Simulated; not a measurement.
# Random alloy of the monolayer 2H WS2-WSe2 line, x = 0.24 (75 atoms): from LDA to hybrid functionals, part 2 of 2

What does exact exchange change in random alloy of the monolayer 2H WS2-WSe2 line, x = 0.24 (75 atoms)?

Kohn-Sham DFT, PBE, PAW (set soft_2), plane waves.

The cell: 25 W, 38 S and 12 Se. The host structure and its lattice constant were typed by rule, without a check against the phase diagram. The Brillouin zone is sampled at Γ only, in a cell whose shortest periodic width is 14 Å. The levels lack spin–orbit coupling.

So far. Step 3 (Functional HSE06): Forces differ from the reference by 241 meV/Å r.m.s., 28 % of their size; the gap by +0.60 eV. It took 15 min and 27 cycles; the reference's time can't be set against it, since the two runs asked for unlike analyses.

## 4. Functional r2SCAN (500 eV)

The meta-GGA r2SCAN uses the kinetic energy density as well as the density and its gradient. Besides, the cutoff goes from 420 to 500 eV.

This step: Kohn-Sham DFT, r2SCAN, PAW (set soft_2), plane waves.

Contents of input.yaml:

```yaml
crystal:
  lattice:
    - [16.075, 0.0, 0.0]
    - [-8.0375, 13.92136, 0.0]
    - [0.0, 0.0, 18.5]
  atoms:
    [... the 75 atom lines of step 2 ...]
kpoints:
  mp_grid: { grid: [1, 1, 1] }
hamiltonian:
  xc: r2scan
scf:
  occupations: { method: gaussian, width: 0.025 }
output:
  forces: true
  populations: true
  dos:
    method: { smearing: { sigma: 0.08 } }
    de: 0.1
    projected: { site_lists: { S: [S], Se: [Se], W: [W] } }
  eigenvalues: true
```

The run is started by

```
$ dft run input.yaml --threads 4 --pin off --max-ram 15872MiB --backend cpu --events-out ev --progress --plain --runs-dir out
```

Numbers of over 12 decimals in the logs are rounded to 6 here.

The log of the run:

```text
[...]
Crystal: 75 atoms, lattice volume = 4140.038 Å³
Basis set: ecut = 500 eV, 105157 PW (Γ), exchange–correlation on 480×480×540 points (64 copies of the dense FFT grid, shifted against one another)
Bands: 462, of which v1, the nominal top of the filled ones, is band 385 counted from 1 (384 counted from 0)
Symmetry: 1 space group operations
[...]
k-points: 1
[...]
SCF iter   1: F=—  HF=-360147.466745 eV  |F-HF|=—  |Δ(HF+E_count)|=         —  Δρ=4.26e-3  dr2=5.94e-1  dr2_τ=1.76e0  ethr=1.77e-3  ⟨swp⟩=8.0  Hψ=1996  notcnv=0
[...]
SCF iter  12: F=—  HF=-360149.229360 eV  |F-HF|=—  |Δ(HF+E_count)|=   7.22e-7  Δρ=1.73e-6  dr2=3.83e-7  dr2_τ=2.53e-8  ethr=1.27e-10  ⟨swp⟩=2.0  Hψ=578  notcnv=0  defer=59
SCF iter  13: F=-360149.229360 eV  HF=-360149.229360 eV  |F-HF|=1.08e-8  |Δ(HF+E_count)|=   1.15e-7  Δρ=5.82e-7  dr2=2.76e-8  dr2_τ=1.39e-9  ethr=1.30e-11  ⟨swp⟩=13.0  Hψ=2286  notcnv=0
SCF 1 converged in 13 iterations: F = -360149.229360 eV  dr2 = 2.76e-8
[...]
SCF converged after 13 iterations
Free energy (F): -360149.229360 eV
[...]
Internal energy: -360149.229360 eV  (E = F + TS)
E sigma→0 (E₀):  -360149.229360 eV
Fermi energy:    0.915741 eV
[...]
Σ components = -360149.229360   (vs F -360149.229360, Δ=0.00e0)
--- Forces (eV/Å), atoms counted from 1 ---
  atom   1  W      0.20548565     0.76703289    -0.45862317
  atom   2  S      0.16341514     0.11997646     0.08152581
  atom   3  S     -0.19809253     0.34990908     0.87820092
  atom   4  W      1.09712119     0.09726116     2.81055701
[...]
atom  75  S     -0.27679712    -0.17966970     1.29414650
  max |Σ_I F_I| component: 8.96e-5 eV/Å
--- Band table (eV) ---
[...]
--- Löwdin populations: 75 sites ---
  site symbol       q [e]
     0      W     13.5325
     1      S      6.1358
     2      S      6.1648
[...]
74      S      6.1664
  spilling = 0.007534 (of n_electrons = 770.000000)
```

Wall time 2.2 min (4 threads of AMD EPYC 7R13 (Zen 3), shared host); peak memory 11 GiB; 8.7 min of CPU time.

Forces differ from the reference by 146 meV/Å r.m.s., 17 % of their size; the gap by +0.14 eV. It took 2.2 min and 13 cycles; the reference's time can't be set against it, since the two runs asked for unlike analyses.

## 5. Functional LDA

LDA has no gradient correction and tends to overbind.

This step: Kohn-Sham DFT, LDA, PAW (set soft_2), plane waves.

Changes to input.yaml since step 4:

```diff
@@ -10,3 +10,3 @@
 hamiltonian:
-  xc: r2scan
+  xc: lda
 scf:
```

The log of the run:

```text
[...]
Crystal: 75 atoms, lattice volume = 4140.038 Å³
Basis set: ecut = 420 eV, 80845 PW (Γ)
Bands: 462, of which v1, the nominal top of the filled ones, is band 385 counted from 1 (384 counted from 0)
Symmetry: 1 space group operations
[...]
k-points: 1
[...]
SCF iter   1: F=—  HF=-350944.119047 eV  |F-HF|=—  |Δ(HF+E_count)|=         —  Δρ=5.72e-3  dr2=2.87e0  ethr=1.77e-3  ⟨swp⟩=8.0  Hψ=1899  notcnv=0  defer=19
[...]
SCF iter  12: F=—  HF=-350943.765587 eV  |F-HF|=—  |Δ(HF+E_count)|=   3.64e-8  Δρ=1.16e-6  dr2=1.72e-7  ethr=1.10e-10  ⟨swp⟩=3.0  Hψ=630  notcnv=0  defer=59
SCF iter  13: F=-350943.765587 eV  HF=-350943.765588 eV  |F-HF|=3.89e-8  |Δ(HF+E_count)|=   1.68e-8  Δρ=6.21e-7  dr2=6.47e-8  ethr=1.30e-11  ⟨swp⟩=19.0  Hψ=2107  notcnv=0
SCF 1 converged in 13 iterations: F = -350943.765587 eV  dr2 = 6.47e-8
[...]
SCF converged after 13 iterations
Free energy (F): -350943.765587 eV
[...]
Internal energy: -350943.765587 eV  (E = F + TS)
E sigma→0 (E₀):  -350943.765587 eV
Fermi energy:    0.744080 eV
[...]
Σ components = -350943.765587   (vs F -350943.765587, Δ=0.00e0)
--- Forces (eV/Å), atoms counted from 1 ---
  atom   1  W      0.20899873     0.73862037    -0.42525692
  atom   2  S      0.13844961     0.09699516    -0.30103843
  atom   3  S     -0.17317582     0.31380083     1.20947943
  atom   4  W      1.05297393     0.09859161     2.69806732
[...]
atom  75  S     -0.25008971    -0.16810116     1.61628726
  max |Σ_I F_I| component: 5.32e-3 eV/Å
--- Band table (eV) ---
[...]
--- Löwdin populations: 75 sites ---
  site symbol       q [e]
     0      W     13.5962
     1      S      6.1037
     2      S      6.1311
[...]
74      S      6.1322
  spilling = 0.007330 (of n_electrons = 770.000000)
```

Wall time 52 s (4 threads); peak memory 4.8 GiB; 3.3 min of CPU time.

Forces differ from the reference by 321 meV/Å r.m.s., 37 % of their size; the gap by -0.024 eV.

## 6. Functional PBEsol

PBEsol restores the gradient expansion of exchange for slowly varying densities and usually gives shorter bonds in solids than PBE.

This step: Kohn-Sham DFT, PBEsol, PAW (set soft_2), plane waves.

Changes to input.yaml since step 5:

```diff
@@ -10,3 +10,3 @@
 hamiltonian:
-  xc: lda
+  xc: pbesol
 scf:
```

The log of the run:

```text
[...]
Crystal: 75 atoms, lattice volume = 4140.038 Å³
Basis set: ecut = 420 eV, 80845 PW (Γ), exchange–correlation on 216×216×250 points (8 copies of the dense FFT grid, shifted against one another)
Bands: 462, of which v1, the nominal top of the filled ones, is band 385 counted from 1 (384 counted from 0)
Symmetry: 1 space group operations
[...]
k-points: 1
[...]
SCF iter   1: F=—  HF=-355188.658584 eV  |F-HF|=—  |Δ(HF+E_count)|=         —  Δρ=4.73e-3  dr2=2.04e0  ethr=1.77e-3  ⟨swp⟩=8.0  Hψ=1967  notcnv=0
[...]
SCF iter  11: F=—  HF=-355188.524875 eV  |F-HF|=—  |Δ(HF+E_count)|=   1.72e-7  Δρ=2.96e-6  dr2=6.64e-7  ethr=6.36e-10  ⟨swp⟩=3.0  Hψ=591  notcnv=0  defer=59
SCF iter  12: F=-355188.524875 eV  HF=-355188.524875 eV  |F-HF|=1.12e-7  |Δ(HF+E_count)|=   1.78e-7  Δρ=1.07e-6  dr2=6.68e-8  ethr=1.30e-11  ⟨swp⟩=16.0  Hψ=2385  notcnv=0
SCF 1 converged in 12 iterations: F = -355188.524875 eV  dr2 = 6.68e-8
[...]
SCF converged after 12 iterations
Free energy (F): -355188.524875 eV
[...]
Internal energy: -355188.524875 eV  (E = F + TS)
E sigma→0 (E₀):  -355188.524875 eV
Fermi energy:    0.952312 eV
[...]
Σ components = -355188.524875   (vs F -355188.524875, Δ=0.00e0)
--- Forces (eV/Å), atoms counted from 1 ---
  atom   1  W      0.21193439     0.75428185    -0.44146549
  atom   2  S      0.13831230     0.10053095    -0.02080632
  atom   3  S     -0.17377899     0.32491523     0.95094532
  atom   4  W      1.07697678     0.10173638     2.76945296
[...]
atom  75  S     -0.25899026    -0.17272818     1.36112736
  max |Σ_I F_I| component: 4.56e-5 eV/Å
--- Band table (eV) ---
[...]
--- Löwdin populations: 75 sites ---
  site symbol       q [e]
     0      W     13.5863
     1      S      6.1079
     2      S      6.1354
[...]
74      S      6.1365
  spilling = 0.007525 (of n_electrons = 770.000000)
```

It took 52 s on 4 threads; peak memory 5.2 GiB; 3.3 min of CPU time.

Forces differ from the reference by 188 meV/Å r.m.s., 21 % of their size; the gap by -0.0087 eV.

## 7. The ladder side by side

Differences are against the plane-wave reference (Kohn-Sham DFT, PBE, PAW (set soft_2), plane waves), whose r.m.s. force component is 0.875 eV/Å. Times are for 4 threads of AMD EPYC 7R13 (Zen 3), shared host. The reference's time includes grids, which some other runs skip.

```tsv
run	Δ force, r.m.s. (meV/Å)	share of r.m.s. force (%)	Δ gap (eV)	cycles	time	host memory (GiB)
reference	-	-	-	12	53 s	5.2
functional HSE06	241	27.5	0.597	27	15 min	12
functional r2SCAN (500 eV)	146	16.6	0.138	13	2.2 min	11
functional LDA	321	36.6	-0.0237	13	52 s	4.8
functional PBEsol	188	21.5	-0.0087	12	52 s	5.2
```

## 8. What the reference run shows

The comparisons rest on this run, so its electronic structure is set out here.

Length of the force by element:

```tsv
element	coordination	atoms	mean length of the force (eV/Å)	spread	least	most
S	all	38	0.768	0.259	0.315	1.40
Se	all	12	2.43	0.516	1.57	3.27
W	all	25	1.52	0.785	0.281	3.04
```

Löwdin charges by element (they lack the spilled electrons, 0.077 e an atom on average):

```tsv
element	coordination	atoms	mean charge (e)	spread	least	most
S	all	38	-0.148	0.0111	-0.175	-0.121
Se	all	12	-0.0032	0.0094	-0.021	0.0157
W	all	25	0.457	0.0416	0.360	0.517
```

Charge against the make-up of the first shell:

```tsv
Se neighbours of W	atoms	mean charge (e)
0	6	0.508
1	8	0.472
2	7	0.437
3	2	0.401
4	2	0.367
```

States in the cell by windows of 1 eV, zero at the Fermi level; the larger projections on atomic orbitals stand beside the total:

```tsv
from (eV)	to (eV)	total	W d	S p	Se p	S s
-14	-13	72.2	8.8	1.4	0.5	49.8
-13	-12	0.9	0.2	0.0	0.0	0.7
-12	-8	0.0	0.0	0.0	0.0	0.0
-8	-7	6.0	1.5	2.1	1.3	0.3
-7	-6	55.9	16.0	25.1	8.4	1.4
-6	-5	57.4	14.3	28.3	8.1	3.0
-5	-4	61.9	18.8	31.1	8.2	1.3
-4	-3	56.6	19.3	28.0	6.8	0.8
-3	-2	66.5	13.5	37.9	12.2	0.9
-2	-1	44.3	29.6	8.7	3.7	0.5
-1	0	1.2	0.8	0.3	0.1	0.0
0	1	0.2	0.1	0.1	0.0	0.0
1	2	85.4	54.2	20.7	4.6	0.9
```

The curve was stored every 0.10 eV, coarse against its broadening of 0.08 eV, so these counts are rough.

Between -26 and -14 eV lie 27 more states.

The stored curve holds about 450 of the 770 electrons; the rest, give or take the few that broadening carries across the Fermi level, lie in deeper levels below its range.

The levels nearest the highest filled one (over half full), pooled over k-points and spins:

```tsv
level less the highest filled one (eV)	occupation
-0.205	2
-0.194	2
-0.158	2
-0.154	2
-0.143	2
0	2
2.07	0
2.09	0
2.11	0
2.15	0
2.16	0
2.17	0
```

Planar average of the electrostatic potential energy along the normal, with the Fermi level as zero, after a running mean with a triangular window 4 Å wide at its base:

```tsv
height (Å)	potential energy (eV)
0.0	4.64
0.6	4.65
1.0	4.65
1.6	4.65
2.1	4.65
2.7	4.66
3.1	4.66
3.7	4.66
4.1	4.65
4.7	4.58
5.2	4.32
5.8	3.25
6.4	1.19
6.8	-0.95
7.4	-4.49
7.8	-7.12
8.4	-9.87
8.9	-11.27
9.5	-11.54
9.9	-10.44
10.5	-7.93
11.0	-5.44
11.5	-1.84
12.0	0.47
12.6	2.76
13.2	4.08
13.6	4.48
14.2	4.60
14.7	4.62
15.2	4.63
15.7	4.63
16.3	4.63
16.7	4.64
17.3	4.64
17.8	4.64
18.4	4.64
```

Electrostatic potential energy in the ca plane at fractional y = 0.065, with atoms of S and Se within 0.2 Å of it. With pseudopotentials it is smooth inside the atoms' cores, unlike the true potential.

Ten even steps from '0' (-23 eV) to '9' (6 eV), each cell a mean:
```
99999999999999985222577731148999999999999999
99999999999999982453278600007999999999999999
99999999999999996322566742258999999999999999
99999999999999999887632478899999999999999999
99999999999999998766632466689999999999999999
99999999999999984232467622327999999999999999
99999999999999983353277514526999999999999999
99999999999999997333566643358999999999999999
99999999999999999887521478899999999999999999
99999999999999998766643565579999999999999999
99999999999999994000577613326999999999999999
99999999999999984000477514426999999999999999
99999999999999998645654554468999999999999999
99999999999999999987521478899999999999999999
99999999999999997434655664479999999999999999
99999999999999983342378610017999999999999999
99999999999999983232477620027999999999999999
99999999999999998656644566689999999999999999
99999999999999999888621378899999999999999999
99999999999999997323666653369999999999999999
99999999999999983000378600017999999999999999
99999999999999996102577620038999999999999999
99999999999999999887633577889999999999999999
99999999999999999877632578899999999999999999
```
Columns run along c (18.5 Å; values clipped at the 3rd and 97th percentile), rows up along a (16.1 Å). Atoms in or near the plane, at fractional coordinates: S at (0.58, 0.13), S at (0.41, 0.13), S at (0.59, 0.33), Se at (0.41, 0.33), Se at (0.59, 0.53), S at (0.41, 0.53), Se at (0.59, 0.73), Se at (0.41, 0.73), S at (0.59, 0.93), Se at (0.41, 0.93).

Valence density in the ca plane at fractional y = 0.065, with atoms of S and Se within 0.2 Å of it. It is the smooth field of the valence electrons, not physical close to the nuclei.

Values in e/Å³, 13 rows by 16 columns, each cell a mean:
```
 0  0  0  0  0  0  9  1  1  1  0  0  0  0  0  0
 0  0  0  0  0  0  2  1  0  1  0  0  0  0  0  0
 0  0  0  0  0  0  1  1  1  1  0  0  0  0  0  0
 0  0  0  0  0  0 10  2  1 11  0  0  0  0  0  0
 0  0  0  0  0  0  0  1  1  0  0  0  0  0  0  0
 0  0  0  0  0  0  1  1  1  6  0  0  0  0  0  0
 0  0  0  0  0  0  1  1  1  6  0  0  0  0  0  0
 0  0  0  0  0  0  0  0  1  0  0  0  0  0  0  0
 0  0  0  0  0  0 10  1  1  1  0  0  0  0  0  0
 0  0  0  0  0  0  1  1  1  0  0  0  0  0  0  0
 0  0  0  0  0  0  1  1  1  1  0  0  0  0  0  0
 0  0  0  0  0  0  1  1  1  1  0  0  0  0  0  0
 0  0  0  0  0  0  0  0  1  0  0  0  0  0  0  0
```
Columns run along c (18.5 Å), rows up along a (16.1 Å). Atoms in or near the plane, at fractional coordinates: S at (0.58, 0.13), S at (0.41, 0.13), S at (0.59, 0.33), Se at (0.41, 0.33), Se at (0.59, 0.53), S at (0.41, 0.53), Se at (0.59, 0.73), Se at (0.41, 0.73), S at (0.59, 0.93), Se at (0.41, 0.93).

Mean Löwdin charges: S -0.15, Se -0.00, W +0.46 e (they miss 0.75 % of the electrons, so they add up to more than the cell's charge). The charge on W changes by -0.035 e for each Se neighbour that takes the place of another kind, on average. The largest share in the top eV of filled states is W d (68 % of the projected weight), and in the lowest eV of empty states W d (66 % of the projected weight). The potential stands 5.67 eV above the highest filled level over the upper face and 5.69 eV under the lower one, a reading of the ionisation potential at this level on the run's k-points, but a rough one: there is no dipole correction, and the values are taken inside the vacuum, not at the faces.

## 9. Structure statistics

Bonds and neighbours are counted at the geometry of the runs.

Normalised to the volume that the atoms fill. g(r), total and by pair (bins of 0.2 Å):

```tsv
r (Å)	total	S-S	S-W	S-Se	W-W	W-Se	Se-Se
2.30	0.03	0.00	0.00	0.00	0.00	0.28	0.00
2.50	4.14	0.00	9.38	0.00	0.00	9.15	0.00
2.70	0.00	0.00	0.00	0.00	0.00	0.00	0.00
2.90	0.00	0.00	0.00	0.00	0.00	0.00	0.00
3.10	1.18	2.07	0.00	1.94	2.68	0.00	1.29
3.30	2.86	4.29	0.00	4.43	8.20	0.00	5.00
3.50	0.00	0.00	0.00	0.00	0.00	0.00	0.00
3.70	0.00	0.00	0.00	0.00	0.00	0.00	0.00
3.90	0.08	0.00	0.19	0.00	0.00	0.20	0.00
4.10	1.45	0.00	3.26	0.00	0.00	3.25	0.00
4.30	0.00	0.00	0.00	0.00	0.00	0.00	0.00
4.50	1.20	2.84	0.00	2.26	0.00	0.00	4.11
4.70	0.02	0.03	0.00	0.05	0.00	0.00	0.00
4.90	0.00	0.00	0.00	0.00	0.00	0.00	0.00
5.10	1.72	0.00	3.83	0.00	0.00	4.00	0.00
5.30	0.16	0.00	0.40	0.00	0.00	0.23	0.00
5.50	1.08	1.64	0.00	1.60	3.25	0.00	1.48
5.70	0.13	0.14	0.00	0.33	0.38	0.00	0.00
5.90	0.00	0.00	0.00	0.00	0.00	0.00	0.00
6.10	0.00	0.00	0.00	0.00	0.00	0.00	0.00
6.30	0.22	0.51	0.00	0.33	0.30	0.00	0.16
6.50	1.29	2.18	0.00	2.51	2.43	0.00	2.21
6.70	0.00	0.00	0.01	0.00	0.00	0.00	0.00
6.90	1.05	0.00	2.37	0.00	0.00	2.38	0.00
7.10	0.35	0.83	0.00	0.72	0.00	0.00	0.76
7.30	0.13	0.25	0.00	0.39	0.00	0.00	0.25
7.50	0.26	0.00	0.57	0.00	0.00	0.63	0.00
7.70	0.17	0.00	0.41	0.00	0.00	0.35	0.00
```

Bonds by pair of elements; cutoffs follow the first minimum of g(r), held within bounds set by covalent radii, and pairs that aren't listed don't count as bonded:

```tsv
pair A-B	cutoff (Å)	bonds	mean length (Å)	spread (Å)	shortest (Å)	B about A	A about B
S-W	3.12	114	2.45	0.026	2.40	3	4.56
W-Se	3.3	36	2.45	0.022	2.39	1.44	3
```

How many atoms have how many bonded neighbours:

```tsv
element	mean	3	6
S	3	38	0
Se	3	12	0
W	6	0	25
```

For some of the pairs, g(r) has its first main peak near 3.21 Å (S-S), 2.45 Å (S-W), 3.21 Å (S-Se), 3.22 Å (W-W), 2.44 Å (W-Se) and 3.21 Å (Se-Se). With the cutoffs above, all S atoms have 3, all Se atoms have 3 and all W atoms have 6 bonded neighbours.

Local excerpt of 11 atoms (numbers count through the whole input) about Se45, which bears the longest force; x, y, z are measured from there.

```tsv
atom	x	y	z	distance (Å)	bonds	Löwdin charge (e)	Fx	Fy	Fz (eV/Å)
Se45	0.00	0.00	0.00	0.00	3	0.02	0.66	-0.03	-3.20
W43	-1.55	-0.93	1.56	2.39	6	0.46	-1.78	-0.96	2.00
W46	0.01	1.86	1.56	2.42	6	0.36	-0.78	-0.25	0.98
W58	1.65	-0.89	1.58	2.45	6	0.44	-0.22	-2.34	0.12
S44	0.04	-0.01	3.17	3.17	3	-0.15	-0.14	0.13	-0.44
S30	-3.18	-0.01	0.01	3.18	3	-0.14	-0.04	-0.09	0.30
S27	-1.58	-2.78	-0.02	3.20	3	-0.14	-0.05	-0.13	0.52
S33	-1.59	2.77	-0.03	3.20	3	-0.15	0.01	0.21	0.44
Se48	1.63	2.79	0.00	3.23	3	-0.01	-0.08	0.10	-2.75
S60	3.23	0.00	-0.02	3.23	3	-0.16	0.29	-0.12	0.67
S42	1.67	-2.83	0.01	3.29	3	-0.15	-0.43	0.47	0.57
```

The column of bonds counts only the pairs S-W within 3.12 Å, W-Se within 3.30 Å; other neighbours, such as metal atoms beside each other in a compound, aren't counted, and periodic images can show an atom twice.

## 10. Results

```yaml
free_energy_per_atom: -4794.4249 eV/atom
r_m_s_force_component: 0.875 eV/Å
spacing_of_highest_filled_and_lowest_empty_level: 2.075 eV
potential_in_mid_vacuum_over_the_fermi_level: 4.644 eV
wall_time_of_the_5_dft_runs: 20 min
```

What this shows: In order of size, the gap is 2.05 eV (LDA), 2.07 eV (PBEsol), 2.07 eV (PBE), 2.21 eV (r2SCAN) and 2.67 eV (HSE06). Among the changes of functional, dispersion, potentials or spin set against this reference, functional LDA moves the forces most, by 321 meV/Å r.m.s. (37 %). The gap changes by +0.60 eV with HSE06.

The highest filled and lowest empty levels differ by 2.07 eV at Γ alone; the mesh holds the band edges only if they fold onto it, so the gap at this level can be narrower or closed, and states at the surface or the caps may set it. The potential stands 5.67 eV above the highest filled level over the upper face and 5.69 eV under the lower one, a reading of the ionisation potential at this level on the run's k-points, but a rough one: there is no dipole correction, and the values are taken inside the vacuum, not at the faces. With the cutoffs above, all S atoms have 3, all Se atoms have 3 and all W atoms have 6 bonded neighbours.

Caveats: The geometry was built by rule, was displaced at random and isn't relaxed at this level: its force components are 0.88 eV/Å r.m.s.

[Logs are printed without paths, hosts, clocks, repeated set-up lines and the standing remarks that a program may print on its own settings, such as how far it seeks lower states.]

[Hosts, paths, dates, database ids (printed as entryN), source tags and the programs' standing remarks are cut or masked in the printed files.]
